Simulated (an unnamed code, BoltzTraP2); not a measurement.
## Band extrema and thermoelectric coefficients of KCuI2 (invented, alpha-NaFeO2 type): cost of one run

unnamed code; DFT PBE, scalar-relativistic, plane waves, PAW. The cell holds 4 atoms.

input.yaml reads:

```yaml
crystal:
  lattice:
    - [2.2207179448, 1.2821321032, 7.6699170396]
    - [-2.2207179448, 1.2821321032, 7.6699170396]
    - [0.0, -2.5642642065, 7.6699170396]
  atoms:
    - { symbol: K, position: [1.0, 0.0, 0.0] }
    - { symbol: Cu, position: [0.5, 0.5, 0.5] }
    - { symbol: I, position: [0.2311615506, 0.2311615506, 0.2311615506] }
    - { symbol: I, position: [0.7688384494, 0.7688384494, 0.7688384494] }
kpoints:
  mp_grid: { grid: [9, 9, 9] }
hamiltonian:
  xc: pbe
scf:
  occupations: { method: gaussian, width: 0.02 }
output:
  forces: true
  stress: true
  eigenvalues: true
  write_density: true
  write_potential: true
  elf: true
  volumetric_format: npy
relax:
  adjacent_minimum: "off"
  f_tol: 0.005
  max_steps: 80
  cell: { stress_tol: 0.05 }
```

On the command line:

```
$ dft run input.yaml --threads 2 --pin off --max-ram 5120MiB --backend cpu --events-out ev --progress --plain --runs-dir out
```

The cutoff in use is 420 eV. For reference, a run of the same kind (4 atoms, 32 k-points, 38 bands and 2,569 plane waves; 40 SCF cycles) took 21 s and 0.56 GiB on the same hardware.

Q: Estimate wall time and peak memory on 2 threads of Intel Xeon Platinum 8488C (Sapphire Rapids), shared host.

A cutoff of 420 eV is a sphere of radius 10.5 Å⁻¹, so a cell of 131 Å³ holds about V·G³/6π² = 2,561 plane waves. At two electrons a band, the 62 electrons need 31 bands, and 7 more are carried. Symmetry cuts the 9×9×9 mesh from 729 to 85 points. The run has 85 k-points, 38 bands and 2,593 plane waves. Taking the work of a cycle as k-points × spins × bands × plane waves, that is 2.7 times the reference, or 58 s at the reference's 40 cycles. The run needed 34 SCF cycles over 5 ionic steps, which makes it about 49 s. One copy of the wavefunctions takes 0.12 GiB at 16 bytes a coefficient, against 0.047 GiB in the reference; grids, projectors and work arrays come on top. Measured: about 44 s, with a peak of 0.72 GiB. The estimate holds within 25 %.

[Launcher and loader lines and one remark on files are left out of these logs.]

[Logs are printed without paths, hosts, clocks, repeated set-up lines and the standing remarks that a program may print on its own settings, such as how far it seeks lower states.]

[Hosts, paths, dates, database ids (printed as entryN), source tags and the programs' standing remarks are cut or masked in the printed files.]
